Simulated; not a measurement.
# Relaxation energies, trap level and residence time of an excess electron in a model of 39BaO-61TiO₂ glass

An electron injected into a titanate glass, or left there by chemical reduction, can collect on titanium and be held by the distortion it causes. The depth of such a trap bears on leakage current and optical absorption. We ask how much energy the distortion releases, how far it moves the level, whether two eigenvalues suffice to locate that level, and how long the electron stays.

## Four energies and two structures

Let $E_0$ and $E_q$ be the energies of the neutral cell and of the cell with one added electron. Let $R_0$ and $R_q$ be their respective relaxed structures. The relaxation energies are

$$\lambda_q=E_q(R_0)-E_q(R_q),\qquad \lambda_0=E_0(R_q)-E_0(R_0).$$

The vertical level is the energy to add the electron with the atoms held fixed, $V(R)=E_q(R)-E_0(R)$. Subtracting its values on the two structures gives

$$V(R_0)-V(R_q)=[E_q(R_0)-E_q(R_q)]+[E_0(R_q)-E_0(R_0)]=\lambda_q+\lambda_0,$$

which is an identity.

A model enters when the energies are taken as parabolas along one coordinate $Q$, with minima at $0$ and $Q_q$ and stiffnesses $K_0$ and $K_q$. Then

$$\lambda_0=\tfrac12K_0Q_q^2,\qquad \lambda_q=\tfrac12K_qQ_q^2,$$

and equal stiffness makes the two equal.

## From eigenvalues to the vertical level

Write the Kohn–Sham energy as $E=\sum_j f_j\langle\psi_j|t|\psi_j\rangle+F[n]$, with $n=\sum_j f_j|\psi_j|^2$, $t$ the kinetic operator and $h=t+\delta F/\delta n$. Differentiating with respect to one occupation gives

$$\frac{\partial E}{\partial f_i}=\langle\psi_i|h|\psi_i\rangle+\sum_j f_j\epsilon_j\frac{\partial}{\partial f_i}\langle\psi_j|\psi_j\rangle=\epsilon_i,$$

because the norms are constant. This is Janak's theorem. At fixed atoms, therefore,

$$V=\int_0^1\epsilon(f)\,df.$$

We now assume that $\epsilon$ is linear, $\epsilon(f)=\epsilon_0+Uf$. The integral is $\epsilon_0+U/2$, the mean of the empty and filled eigenvalues:

$$V_{\rm SJ}=\tfrac12(\epsilon_0+\epsilon_q),\qquad U=\epsilon_q-\epsilon_0.$$

The slope $U$ is the curvature of $E(N)$. It contains the self-interaction of the localised state and its interaction with periodic images and the neutralising background.

If $\epsilon$ also has a term $cf^2$, the integral gains $c/3$ and the mean gains $c/2$, so the midpoint errs by $c/6$.

## Thermal release

We take release to mean return to the frontier level of the unrelaxed network, at a cost of $\lambda_q$. With attempt frequency $\nu$, the rate is $k=\nu e^{-\lambda_q/k_BT}$. The survival probability is $e^{-kt}$, and the mean stay is

$$\tau=\int_0^\infty t\,k e^{-kt}\,dt=\frac1k=\nu^{-1}e^{\lambda_q/k_BT}.$$

## The numbers for the glass model

The cell holds 94 atoms. All energies were computed with the PBE functional, PAW and plane waves, sampling the zone centre alone.

| quantity | symbol | value | unit | origin |
| --- | --- | --- | --- | --- |
| energy of the neutral cell on its own structure R₀, less −171339 eV | $E_0(R_0)$ | −0.45123 | eV | computed [1] |
| energy of the charged cell on R₀ (first step of its relaxation), same zero | $E_q(R_0)$ | 9.26400 | eV | computed [1] |
| energy of the charged cell on its relaxed structure R_q | $E_q(R_q)$ | 9.11835 | eV | computed [1] |
| energy of the neutral cell on R_q | $E_0(R_q)$ | −0.16669 | eV | computed [1] |
| lowest empty level of the neutral cell on R₀, on the runs' scale (zero at the mean electrostatic potential) | $\epsilon_0(R_0)$ | 9.5328 | eV | computed [1] |
| lowest empty level of the neutral cell on R_q | $\epsilon_0(R_q)$ | 8.8514 | eV | computed [1] |
| the same level in the charged cell on R_q (now filled in one spin) | $\epsilon_q(R_q)$ | 9.6501 | eV | computed [1] |
| distance from the highest filled to the lowest empty level of the neutral cell on R₀, zone centre (either may be an isolated state) | $E_g$ | 2.39 | eV | computed [1] |
| temperature | $T$ | 300 | K | chosen condition |
| attempt frequency | $\nu$ | 1.00×10¹³ | 1/s | assumed, of the order of a lattice vibration |
| unscreened image energy of a unit point charge in this cell, αe²/(8πε₀V^(1/3)) | $u$ | 1.80 | eV | from the cell, by an Ewald sum |

[1] Computed: unnamed code, Kohn-Sham DFT, PBE, PAW, plane waves; PAW set soft_1.

Constants: $k_B$ = 8.6173×10⁻⁵ eV/K.

The relaxation energies are

$$\lambda_q=9.26400-9.11835=0.146\ \text{eV},$$

$$\lambda_0=-0.16669-(-0.45123)=0.285\ \text{eV}.$$

The spin moments show where the electron sits after relaxation: mostly on one titanium atom, with a smaller part on a second.

Atoms with the largest spin moments in the charged, relaxed cell (moments in spheres about the atoms) (computed: unnamed code, Kohn-Sham DFT, PBE, PAW, plane waves; PAW set soft_1):

| atom | moment (μB) | share of the summed magnitudes |
| --- | --- | --- |
| Ti | 0.40 | 0.52 |
| Ti | 0.14 | 0.18 |
| Ti | 0.044 | 0.057 |

The vertical levels from total energies are

$$V(R_0)=9.26400-(-0.45123)=9.7152\ \text{eV},$$

$$V(R_q)=9.11835-(-0.16669)=9.2850\ \text{eV}.$$

Their zero is the mean electrostatic potential, so they are not electron affinities. The level falls by

$$\lambda_q+\lambda_0=0.146+0.285=0.431\ \text{eV},$$

which agrees with the difference of the two levels within rounding.

The empty eigenvalue of the neutral cell falls further:

$$\Delta\epsilon=9.5328-8.8514=0.681\ \text{eV},$$

more than a quarter of the computed gap. The reason lies in the distance between eigenvalue and vertical level. On $R_0$ it is

$$\delta(R_0)=9.7152-9.5328=0.18\ \text{eV},$$

while on $R_q$ it is $9.2850-8.8514=0.43$ eV. The growth of this distance accounts for the extra fall.

On $R_q$ the midpoint and the curvature are

$$V_{\rm SJ}=\frac{8.8514+9.6501}{2}=9.2508\ \text{eV},$$

$$U=9.6501-8.8514=0.799\ \text{eV}.$$

The positive curvature means that self-interaction outweighs the image term, which has the opposite sign.

At 300 K the residence time is

$$\tau=\frac{\exp\left[0.146/(8.6173\times10^{-5}\times300)\right]}{1.00\times10^{13}\ \text{s}^{-1}}=2.8\times10^{-11}\ \text{s}.$$

| step | symbol | value | unit |
| --- | --- | --- | --- |
| relaxation energy of the charged cell | $\lambda_q$ | 0.146 | eV |
| strain energy of the neutral network on R_q | $\lambda_0$ | 0.285 | eV |
| vertical level on R₀ from total energies | $V(R_0)$ | 9.7152 | eV |
| vertical level on R_q from total energies | $V(R_q)$ | 9.2850 | eV |
| move of the neutral cell's eigenvalue into the gap | $\Delta\epsilon$ | 0.681 | eV |
| sum of the relaxation energies | $\lambda_q+\lambda_0$ | 0.431 | eV |
| Slater–Janak estimate of the vertical level on R_q | $V_{\rm SJ}$ | 9.2508 | eV |
| curvature, the eigenvalue when filled less when empty | $U$ | 0.799 | eV |
| eigenvalue on R₀ against the vertical level there | $\delta(R_0)$ | 0.18 | eV |
| residence time | $\tau$ | 2.8×10⁻¹¹ | s |

| quantity | model | reference value | unit | model less reference |
| --- | --- | --- | --- | --- |
| vertical level on R_q: midpoint of two eigenvalues against the difference of total energies | 9.2508 | 9.2850 (a) | eV | −0.034 |
| the neutral cell's eigenvalue alone against the same difference | 8.8514 | 9.2850 (a) | eV | −0.43 |
| relaxation energy of the charged cell against the strain energy of the neutral one (equal for equal parabolas) | 0.146 | 0.285 (a) | eV | −0.139 (−49 %) |

(a) Full calculation, as in [1].

## How far the energies can be trusted

The references in the comparison are total-energy differences at the same level of theory, not measurements. The midpoint test therefore checks the linearity of $\epsilon(f)$ and not the functional. The midpoint lies 0.034 eV too low, whereas the empty eigenvalue alone is too low by 0.43 eV. By the $c/6$ rule the remaining miss corresponds to $c\approx-0.2$ eV: the eigenvalue rises a little more slowly as the state fills.

The relaxation energies carry a larger uncertainty from the small cell. Periodic images lower the energy of a localised charge by $u/\varepsilon$, with $\varepsilon=\varepsilon_\infty$ when the ions are fixed and $\varepsilon=\varepsilon_s$ once they have relaxed. If the charge is already localised on $R_0$, $\lambda_q$ lacks $u(1/\varepsilon_\infty-1/\varepsilon_s)$. The strain energy $\lambda_0$ lacks the same amount, because the neutral cell on $R_q$ keeps the ionic polarisation. If the charge is instead spread over the cell on $R_0$, $\lambda_q$ is too large by about $u/\varepsilon_s$.

The dielectric constants of this model were not computed. Rough values of 5 for $\varepsilon_\infty$ and 20 for $\varepsilon_s$ would make the missing term about 0.3 eV and the excess about 0.1 eV. With these values the fall of the vertical level is understated in both cases. PBE errs in the same direction, since it spreads excess carriers too widely and weakens their relaxation.

The residence time is far less certain, since it changes by a factor $e$ for every 0.026 eV. The two image corrections would move it to microseconds or to about a picosecond. A release barrier above $\lambda_q$, or a mobility edge above the frontier level, would lengthen it. The computed tens of picoseconds are thus neither a prediction for the glass nor a firm lower bound.

## What the unequal relaxation energies say of the glass

Equal parabolas fail here: $\lambda_q$ is about half of $\lambda_0$. Image corrections do not remove the inequality. They leave the difference unchanged if the charge is localised on $R_0$, and widen it if the charge is spread.

Unequal stiffness is one possible cause. The other is that on $R_0$ the electron occupies a more extended state, lower in energy than the trapped state would be there, which reduces $\lambda_q$. The four total energies cannot separate these causes, but the full calculation shows that the state is indeed more extended on $R_0$: the added electron is shared there among several titanium atoms, and its largest spin moment is about half that after relaxation. The smaller distance $\delta$ before relaxation agrees with this. That $\delta$ is not zero fits a frontier state already partly localised by the disorder. A difference in stiffness may still contribute.

The picture for this model is therefore of an electron shared at first among several titanium atoms, then gathered mostly onto one of them as the network relaxes. Another sample of the glass would offer other sites, so these energies describe one trap and not the average of the material.

Wall times in the study that this comes from, which may hold more runs than are used here (Ba7Ti11O29, 94 atoms, k-mesh 1×1×1, cutoff 420 eV), all on 4 threads of Arm Neoverse V2, shared host:

| run | level | charge | runs | wall time |
| --- | --- | --- | --- | --- |
| relaxation of atoms | PBE | 0 | 1 | 9.6 min |
| SCF and DOS | PBE | 0 | 2 | 32 to 34 s each |
| SCF and DOS | PBE, spin-polarised | -1 | 2 | 1.8 min each |
| relaxation of atoms | PBE, spin-polarised | -1 | 1 | 7.6 min |
| relaxation of atoms | PBE, spin-polarised | +1 | 1 | 17 min |
